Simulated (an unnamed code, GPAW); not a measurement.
## Ru chain with CO on top of one atom: current against bias, fitted and tested on a withheld row

System: Ru chain with CO on top of one atom, 15 Ru, 1 C and 1 O in the cell. Cell as run: a = 9.000, b = 9.000, c = 33.750 Å, angles 90.0, 90.0, 90.0°, 17 atoms.

Method: GPAW LCAO, PAW setups; Landauer transmission from Green's functions with principal layers (ASE), zero bias; GPAW LCAO, PAW setups; Landauer transmission from Green's functions with principal layers (ASE), zero bias (GPAW 26.7.0). Settings shared by all rows: DZP basis, PBE, grid spacing 0.18 Å, smearing width 0.1 eV, energies (-2, 2, 0.05) eV, broadening 0.0001 eV, 1×1×3 SCF mesh, 10 k-points along the leads, period 11.25 Å, temperature 300 K. This run has no spin polarisation, although Ru can carry a moment. The geometry was built from estimated bond lengths and not relaxed, so the numbers describe this model structure. The run had no spin polarisation, so a magnetic state, which chains and small molecules with open shells often have, wasn't tested. The currents use the zero-bias T(E) throughout, which holds only while the bias is small against the distance to the nearest feature.

Current through one cell, from the zero-bias transmission. not self-consistent under bias; the bias window is split evenly.

Results; the value marked ? is withheld:

```csv
bias (V),current (μA)
0.1,30.7
0.2,61.2
0.5,?
1,291.9
1.5,427.6
2,558.5
```

**Question.** What current should the row at bias = 0.5 V hold? Fit a suitable law to the other rows.

**Law.** With a transmission fixed at zero bias and a window split evenly, the current is odd in the bias: the first term is the conductance and the next ones follow the change of the transmission across the window. In symbols, I = c1 V + c3 V³ + c5 V⁵, with current in μA.

**Fit.** Least squares on 5 rows gives c1 = 300.949, c3 = -9.3895 and c5 = 0.99294.

```csv
bias (V),computed,fit,computed − fit
0.1,30.7,30.09,0.61
0.2,61.2,60.12,1.08
1,291.9,292.55,-0.65
1.5,427.6,427.27,0.33
2,558.5,558.56,-0.06
```

In this fit the linear term is a conductance of 3.88 G₀ (G₀ = 77.48 μS).

**Prediction.** At bias = 0.5 V the law predicts 149.33 μA. The computed value is 150.8 μA, 1.47 above the prediction (1.0 % of it). The row lies between fitted rows, so this is an interpolation. The miss is 2.3 times the rms residual of the fit, 0.65.

The run (GPAW, transmission, PBE, LCAO, Ru15CO, 17 atoms, k-mesh 1×1×3, basis dzp, transverse mesh 1×1) took 5.3 min on 2 threads of Arm Neoverse V1, shared host.

[Logs are printed without paths, hosts, clocks, repeated set-up lines and the standing remarks that a program may print on its own settings, such as how far it seeks lower states.]

[Hosts, paths, dates, database ids (printed as entryN), source tags and the programs' standing remarks are cut or masked in the printed files.]
